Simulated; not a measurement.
# Screened interactions in Tl2PtF6 (started from the K2PtCl6 type) (Fm-3m)

Aim: U, U′ and J for the Pt eg shell of Tl2PtF6 (started from the K2PtCl6 type) (Fm-3m).

Program: an electronic-structure code. Level of theory: non-magnetic PBE, then constrained RPA, plane waves, PAW. Results are calculated unless marked as measured.

This is a report of a sequence of runs, with most program output left out.

The structure was built from a prototype and need not be the compound's stable phase.

### 1. The starting structure

The structure is cubic, space group Fm-3m (No. 225). The conventional cell has a = 8.862 Å, b = 8.862 Å, c = 8.862 Å, α = 90.00°, β = 90.00°, γ = 90.00°. Nearest to Tl lie 12 F at 3.14 Å. Nearest to Pt lie 6 F at 1.97 Å. Nearest to F lie 1 Pt at 1.97 Å. Farther neighbours and most contacts between anions are not listed.

The structure was relaxed with PBE. The structure type comes from a generator and need not be one that this composition takes. The structure was generated from a model, not taken from a measurement. The runs that relaxed it are not among those shown. The program's search for lower electronic states was switched off, so nothing shows that the state found is the lowest. Spin-orbit coupling is left out unless a step names it. The default PAW set here is soft_2. Its files were made with PBE.

### 2. PBE bands and orbital weights

This step: DFT, PBE, plane waves, PAW.

File input.yaml:

```yaml
crystal:
  lattice:
    - [4.4309057, 0.0, 4.4309057]
    - [4.4309057, 4.4309057, 0.0]
    - [0.0, 4.4309057, 4.4309057]
  atoms:
    - { symbol: Tl, position: [0.25, 0.25, 0.25] }
    - { symbol: Tl, position: [0.75, 0.75, 0.75] }
    - { symbol: Pt, position: [0.0, 0.0, 0.0] }
    - { symbol: F, position: [0.2218631043, 0.2218631043, 0.7781368957] }
    - { symbol: F, position: [0.7781368957, 0.7781368957, 0.2218631043] }
    - { symbol: F, position: [0.2218631043, 0.7781368957, 0.2218631043] }
    - { symbol: F, position: [0.7781368957, 0.2218631043, 0.7781368957] }
    - { symbol: F, position: [0.7781368957, 0.2218631043, 0.2218631043] }
    - { symbol: F, position: [0.2218631043, 0.7781368957, 0.7781368957] }
kpoints:
  mp_grid: { grid: [4, 4, 4] }
  band_path:
    path:
      - [[0.0, 0.0, 0.0], [0.5, 0.0, 0.5], [0.625, 0.25, 0.625]]
      - [[0.375, 0.375, 0.75], [0.0, 0.0, 0.0], [0.5, 0.5, 0.5], [0.5, 0.25, 0.75], [0.5, 0.0, 0.5]]
    npoints: 10
hamiltonian:
  xc: pbe
scf:
  occupations: { method: gaussian, width: 0.08 }
  n_extra_bands: 19
  max_iter: 150
  lower_state_search: "off"
output:
  eigenvalues: true
  forces: true
  stress: true
  fatbands: true
  write_density: true
  write_potential: true
  elf: true
  volumetric_format: npy
```

Started as:

```bash
$ dft run input.yaml --threads 4 --pin off --max-ram 14745MiB --backend cpu --events-out ev --progress --plain --runs-dir out
```

It took 8.7 s on 4 threads of Arm Neoverse V1, shared host; peak memory 0.72 GiB.

This step gave:

- pressure: 0.008526 GPa
- filled bands: 43
- gap: 2.396 eV
- valence top at: X
- conduction bottom at: X
- least direct gap: 2.396 eV

The gap is direct, at (0.500, 0.000, 0.500).

The electronic bands at the labelled points (eV, zero at the Fermi level):

```
    point  band 40  band 41  band 42  band 43  band 44  band 45  band 46  band 47
        Γ    -3.32    -1.64    -1.64    -1.64     1.68     1.68     4.63     4.63
  halfway    -3.06    -1.50    -1.50    -1.42     1.49     1.68     4.00     4.14
        X    -2.39    -1.36    -1.36    -1.20     1.20     1.68     2.87     3.75
  halfway    -2.44    -1.36    -1.34    -1.21     1.23     1.66     2.90     3.73
        U    -2.57    -1.38    -1.29    -1.24     1.33     1.62     3.02     3.73
jump to K    -2.57    -1.38    -1.29    -1.24     1.33     1.62     3.02     3.73
  halfway    -3.11    -1.53    -1.48    -1.39     1.58     1.61     3.98     4.41
        Γ    -3.32    -1.64    -1.64    -1.64     1.68     1.68     4.63     4.63
  halfway    -3.10    -1.55    -1.55    -1.44     1.62     1.62     4.19     4.62
        L    -2.57    -1.48    -1.48    -1.23     1.57     1.57     3.86     4.02
  halfway    -2.66    -1.43    -1.37    -1.24     1.46     1.58     3.39     3.73
        W    -2.75    -1.36    -1.27    -1.27     1.35     1.59     3.03     3.46
  halfway    -2.49    -1.36    -1.33    -1.22     1.26     1.65     2.93     3.62
        X    -2.39    -1.36    -1.36    -1.20     1.20     1.68     2.87     3.75
```

Of the projections kept (Pt 5d, F 2p), the largest for each band there; the rest of the weight can lie on other orbitals:

```
point    band 40     band 41     band 42     band 43     band 44     band 45    band 46    band 47
    Γ  F 2p 1.00  Pt 5d 0.59  Pt 5d 0.59  Pt 5d 0.59  Pt 5d 0.53  Pt 5d 0.53  F 2p 0.12  F 2p 0.12
    X  F 2p 0.52  Pt 5d 0.53  Pt 5d 0.53   F 2p 0.49  Pt 5d 0.48  Pt 5d 0.53  F 2p 0.12  F 2p 0.09
    U  F 2p 0.47  Pt 5d 0.54  Pt 5d 0.49   F 2p 0.48  Pt 5d 0.50  Pt 5d 0.53  F 2p 0.09  F 2p 0.08
    K  F 2p 0.47  Pt 5d 0.54  Pt 5d 0.49   F 2p 0.48  Pt 5d 0.50  Pt 5d 0.53  F 2p 0.09  F 2p 0.08
    Γ  F 2p 1.00  Pt 5d 0.59  Pt 5d 0.59  Pt 5d 0.59  Pt 5d 0.53  Pt 5d 0.53  F 2p 0.12  F 2p 0.12
    L  F 2p 0.49  Pt 5d 0.56  Pt 5d 0.56   F 2p 0.49  Pt 5d 0.53  Pt 5d 0.53  F 2p 0.02  F 2p 0.02
```

Valence density in the ac plane of the conventional cell at fractional y = 0.000, with atoms of Pt and F within 0.2 Å of it. It is the smooth field of the valence electrons, not physical close to the nuclei.

Ten even steps from '0' (0 e/Å³) to '9' (12 e/Å³), each cell a mean:
```
8510275100000000003741037
3200011000000000000110012
0000000000000000000000000
1000000000000000000000001
7300000000000000000000015
8300000000025410000000016
2100000000049710000000002
0000000000024300000000000
0000000000001000000000000
0000000000001100000000000
0000002310135420023100000
0000017930159830169300000
0000015620158720147200000
0000001100023210011000000
0000000000000000000000000
0000000000001100000000000
0000000000037510000000000
5200000000039610000000014
9400000000012200000000017
4200000000000000000000003
1000000000000000000000000
1000000000000000000000001
5310132000000000001320024
9510397100000000004961038
```
Columns run along a (8.9 Å), rows up along c (8.9 Å), edges of the conventional cell, whose origin can differ from the input's. Atoms in or near the plane, at fractional coordinates: Pt at (0.00, 0.00), Pt at (0.50, 0.50), F at (0.22, 0.00), F at (0.72, 0.50), F at (0.28, 0.50), F at (0.78, 0.00), F at (0.00, 0.22), F at (0.50, 0.72), F at (0.00, 0.78), F at (0.50, 0.28).

ELF in the ac plane of the conventional cell at fractional y = 0.000, with atoms of Pt and F within 0.2 Å of it. It is the smooth field of the valence electrons, not physical close to the nuclei.

Values, 13 rows by 16 columns, each cell a mean:
```
0.57 0.35 0.48 0.73 0.76 0.36 0.03 0.00 0.00 0.01 0.22 0.69 0.75 0.62 0.27 0.56
0.40 0.22 0.12 0.34 0.30 0.07 0.03 0.12 0.14 0.05 0.04 0.24 0.37 0.16 0.15 0.36
0.67 0.64 0.13 0.01 0.01 0.03 0.34 0.65 0.67 0.48 0.08 0.01 0.01 0.05 0.49 0.73
0.74 0.60 0.11 0.01 0.01 0.06 0.56 0.74 0.67 0.70 0.15 0.01 0.01 0.05 0.46 0.73
0.26 0.11 0.02 0.11 0.20 0.09 0.20 0.48 0.52 0.29 0.07 0.18 0.16 0.03 0.07 0.23
0.01 0.01 0.16 0.62 0.76 0.53 0.24 0.46 0.46 0.31 0.39 0.74 0.71 0.29 0.02 0.01
0.00 0.02 0.27 0.73 0.65 0.67 0.29 0.62 0.66 0.34 0.57 0.64 0.75 0.43 0.05 0.00
0.02 0.01 0.12 0.52 0.69 0.41 0.20 0.36 0.36 0.25 0.29 0.65 0.61 0.21 0.01 0.02
0.40 0.22 0.03 0.05 0.09 0.05 0.28 0.61 0.62 0.42 0.08 0.08 0.07 0.02 0.13 0.37
0.73 0.67 0.15 0.01 0.01 0.06 0.57 0.75 0.70 0.71 0.16 0.01 0.01 0.06 0.53 0.77
0.67 0.55 0.09 0.03 0.03 0.02 0.24 0.53 0.56 0.35 0.04 0.02 0.03 0.05 0.40 0.68
0.33 0.21 0.18 0.50 0.46 0.13 0.02 0.05 0.06 0.02 0.06 0.37 0.54 0.28 0.16 0.32
0.63 0.35 0.54 0.68 0.76 0.41 0.04 0.00 0.00 0.01 0.25 0.72 0.70 0.65 0.29 0.60
```
Columns run along a (8.9 Å), rows up along c (8.9 Å), edges of the conventional cell, whose origin can differ from the input's. Atoms in or near the plane, at fractional coordinates: Pt at (0.00, 0.00), Pt at (0.50, 0.50), F at (0.22, 0.00), F at (0.72, 0.50), F at (0.28, 0.50), F at (0.78, 0.00), F at (0.00, 0.22), F at (0.50, 0.72), F at (0.00, 0.78), F at (0.50, 0.28).

### 3. Constrained RPA: Pt eg, bands c1 to c2, 4×4×4 mesh, medium accuracy

Constrained RPA screens the interaction with every transition except those inside the target bands, which a later many-body model would treat itself.

This step: constrained RPA on PBE, plane waves, PAW.

input.yaml, the sections that differ from step 2:

```yaml
kpoints:
  mp_grid: { grid: [4, 4, 4] }
output:
  crpa:
    kmesh: [4, 4, 4]
    target_bands: [c1, c2]
    projections: [{ species: Pt, l: d, shell: 5, orbitals: [dz2, dx2-y2] }]
  local_orbitals:
    kmesh: [8, 8, 8]
    orbitals: [{ species: Pt, l: d, shell: 5, orbitals: [dz2, dx2-y2] }]
    window: { bands: [c1, c2] }
    seedname: lo
# crystal, hamiltonian, scf: as in step 2
```

Run time: 1.9 min. Hardware: 4 threads; peak memory 1.3 GiB.

Numbers from this step:

```
U                                                 : 4.541 eV
U prime (inter-orbital)                           : 3.766 eV
J                                                 : 0.3874 eV
bare V                                            : 11.49 eV
bare J                                            : 0.6783 eV
stated bound on U                                 : 0.005321 eV
U over bare V                                     : 0.3954
electrons in the window                           : 0
head of the constrained inverse dielectric matrix : 0.3780
least eigenvalue of the projection's overlap      : 0.4849
target functions                                  : 2
bands in the sums                                 : 90
r.m.s. miss of the model bands                    : 2.88e-5 eV
width of the target bands                         : 0.4852 eV
weight of the projected orbitals in the window    : 0.5217
```

On the Pt eg shell, screening brings the on-site interaction from 11.5 eV down to U = 4.54 eV.

Kanamori averages over each shell's functions. Crpa shells, by row:

```
site  element  shell  orbitals  U (eV)  U' (eV)  J (eV)  bare V (eV)  bare V' (eV)  bare J (eV)  bound on U (eV)
   3       Pt     5D         2   4.541    3.766  0.3874        11.49         10.13       0.6783         0.005321
```

Density-density elements U_iijj, eV. U matrix, by row:

```
   orbital  Pt3 dz2  Pt3 dx2-y2
   Pt3 dz2    4.541       3.766
Pt3 dx2-y2    3.766       4.541
```

Exchange elements U_ijji, eV. J matrix, by row:

```
   orbital  Pt3 dz2  Pt3 dx2-y2
   Pt3 dz2        -       0.387
Pt3 dx2-y2    0.387           -
```

Projected local orbitals of the target window. The electronic bands at the labelled points (eV, zero at the Fermi level; # counts the bands kept):

```
    point    #1    #2
        Γ  1.68  1.68
  halfway  1.49  1.68
        X  1.20  1.68
  halfway  1.23  1.66
        U  1.33  1.62
jump to K  1.33  1.62
  halfway  1.58  1.61
        Γ  1.68  1.68
  halfway  1.62  1.62
        L  1.57  1.57
  halfway  1.46  1.58
        W  1.35  1.59
  halfway  1.26  1.65
        X  1.20  1.68
```

The same for Kohn-Sham, solved directly:

```
point    #1    #2
    Γ  1.68  1.68
    X  1.20  1.68
    U  1.33  1.62
    K  1.33  1.62
    Γ  1.68  1.68
    L  1.57  1.57
    W  1.35  1.59
    X  1.20  1.68
```

Onsite levels, by row:

```
   orbital  level less Fermi level (eV)
   Pt3 dz2                        1.538
Pt3 dx2-y2                        1.538
```

Largest distinct elements between sites. Hoppings, by row:

```
      from          to     cell  distance (Å)    t (eV)
Pt3 dx2-y2  Pt3 dx2-y2   1 0 -1         6.266    0.0426
   Pt3 dz2     Pt3 dz2   1 -1 0         6.266    0.0285
   Pt3 dz2  Pt3 dx2-y2   -1 1 0         6.266    0.0245
   Pt3 dz2     Pt3 dz2   -1 0 1         6.266   -0.0139
   Pt3 dz2     Pt3 dz2   1 -1 1         8.862   -0.0092
Pt3 dx2-y2  Pt3 dx2-y2  -1 -1 1         8.862   -0.0073
   Pt3 dz2     Pt3 dz2   -1 1 1         8.862   -0.0036
Pt3 dx2-y2     Pt3 dz2  1 -1 -1         8.862   -0.0032
Pt3 dx2-y2  Pt3 dx2-y2  -1 1 -1         8.862   -0.0018
Pt3 dx2-y2  Pt3 dx2-y2   2 -1 0         10.85   9.00e-4
   Pt3 dz2     Pt3 dz2   2 0 -2         12.53  -5.00e-4
Pt3 dx2-y2  Pt3 dx2-y2   0 2 -2         12.53  -4.00e-4
```

### 4. Constrained RPA: Pt t2g, bands v3 to v1, 4×4×4 mesh, medium accuracy

input.yaml, as its differences from that of step 3:

```diff
@@ -27,8 +27,8 @@
     kmesh: [4, 4, 4]
-    target_bands: [c1, c2]
-    projections: [{ species: Pt, l: d, shell: 5, orbitals: [dz2, dx2-y2] }]
+    target_bands: [v3, v1]
+    projections: [{ species: Pt, l: d, shell: 5, orbitals: [dxz, dyz, dxy] }]
   local_orbitals:
     kmesh: [8, 8, 8]
-    orbitals: [{ species: Pt, l: d, shell: 5, orbitals: [dz2, dx2-y2] }]
-    window: { bands: [c1, c2] }
+    orbitals: [{ species: Pt, l: d, shell: 5, orbitals: [dxz, dyz, dxy] }]
+    window: { bands: [v3, v1] }
     seedname: lo
```

Wall time 2 min (4 threads); peak memory 1.2 GiB.

This step gave:

* U: 4.229 eV
* U prime (inter-orbital): 3.589 eV
* J: 0.2081 eV
* bare V: 10.51 eV
* bare J: 0.2852 eV
* stated bound on U: 0.01692 eV
* U over bare V: 0.4024
* electrons in the window: 6
* head of the constrained inverse dielectric matrix: 0.3780
* least eigenvalue of the projection's overlap: 0.4096
* target functions: 3
* bands in the sums: 86
* r.m.s. miss of the model bands: 3.73e-5 eV
* width of the target bands: 0.4390 eV
* weight of the projected orbitals in the window: 0.5160

On the Pt t2g shell, screening brings the on-site interaction from 10.5 eV down to U = 4.23 eV.

Kanamori averages over each shell's functions. Crpa shells, by row:

```
site  element  shell  orbitals  U (eV)  U' (eV)  J (eV)  bare V (eV)  bare V' (eV)  bare J (eV)  bound on U (eV)
   3       Pt     5D         3   4.229    3.589  0.2081        10.51         9.464       0.2852          0.01692
```

Density-density elements U_iijj, eV. U matrix, by row:

```
orbital  Pt3 dxz  Pt3 dyz  Pt3 dxy
Pt3 dxz    4.229    3.589    3.589
Pt3 dyz    3.589    4.229    3.589
Pt3 dxy    3.589    3.589    4.229
```

Exchange elements U_ijji, eV. J matrix, by row:

```
orbital  Pt3 dxz  Pt3 dyz  Pt3 dxy
Pt3 dxz        -    0.208    0.208
Pt3 dyz    0.208        -    0.208
Pt3 dxy    0.208    0.208        -
```

Projected local orbitals of the target window. Electronic bands along the path, in eV, zero at the Fermi level; # counts the bands kept:

```
    point     #1     #2     #3
        Γ  -1.64  -1.64  -1.64
  halfway  -1.50  -1.50  -1.42
        X  -1.36  -1.36  -1.20
  halfway  -1.36  -1.34  -1.21
        U  -1.38  -1.29  -1.24
jump to K  -1.38  -1.29  -1.24
  halfway  -1.53  -1.48  -1.39
        Γ  -1.64  -1.64  -1.64
  halfway  -1.55  -1.55  -1.44
        L  -1.48  -1.48  -1.23
  halfway  -1.43  -1.37  -1.24
        W  -1.36  -1.27  -1.27
  halfway  -1.36  -1.33  -1.22
        X  -1.36  -1.36  -1.20
```

The same for Kohn-Sham, solved directly:

```
point     #1     #2     #3
    Γ  -1.64  -1.64  -1.64
    X  -1.36  -1.36  -1.20
    U  -1.38  -1.29  -1.24
    K  -1.38  -1.29  -1.24
    Γ  -1.64  -1.64  -1.64
    L  -1.48  -1.48  -1.23
    W  -1.36  -1.27  -1.27
    X  -1.36  -1.36  -1.20
```

Onsite levels, by row:

```
orbital  level less Fermi level (eV)
Pt3 dxz                       -1.388
Pt3 dyz                       -1.388
Pt3 dxy                       -1.388
```

Largest distinct elements between sites. Hoppings, by row:

```
   from       to     cell  distance (Å)    t (eV)
Pt3 dxy  Pt3 dxy    1 0 0         6.266    -0.028
Pt3 dxy  Pt3 dxz   1 -1 0         6.266    0.0207
Pt3 dxz  Pt3 dxz   0 1 -1         6.266   -0.0076
Pt3 dxz  Pt3 dxz   -2 0 0         12.53  -9.00e-4
Pt3 dyz  Pt3 dyz   -1 1 1         8.862   9.00e-4
Pt3 dyz  Pt3 dyz  -1 -1 1         8.862   3.00e-4
Pt3 dxy  Pt3 dxy   -2 1 1         10.85   3.00e-4
Pt3 dxy  Pt3 dxy  -2 1 -1         14.01   1.00e-4
Pt3 dyz  Pt3 dyz   0 0 -3          18.8   1.00e-4
Pt3 dxy  Pt3 dxy    2 0 0         12.53         0
Pt3 dxy  Pt3 dxy  -1 3 -1         15.35         0
Pt3 dxz  Pt3 dxy   0 3 -1         16.58         0
```

(Continued in part 2 of 2.)

[Paths, hosts, dates, memory and timing lines, banners, echoed tables and standing remarks are left out of the program output.]

[Logs are printed without paths, hosts, clocks, repeated set-up lines and the standing remarks that a program may print on its own settings, such as how far it seeks lower states.]

[Runs of the session that timed out or met a known fault of the program may be left out.]

[Hosts, paths, dates, database ids (printed as entryN), source tags and the programs' standing remarks are cut or masked in the printed files.]
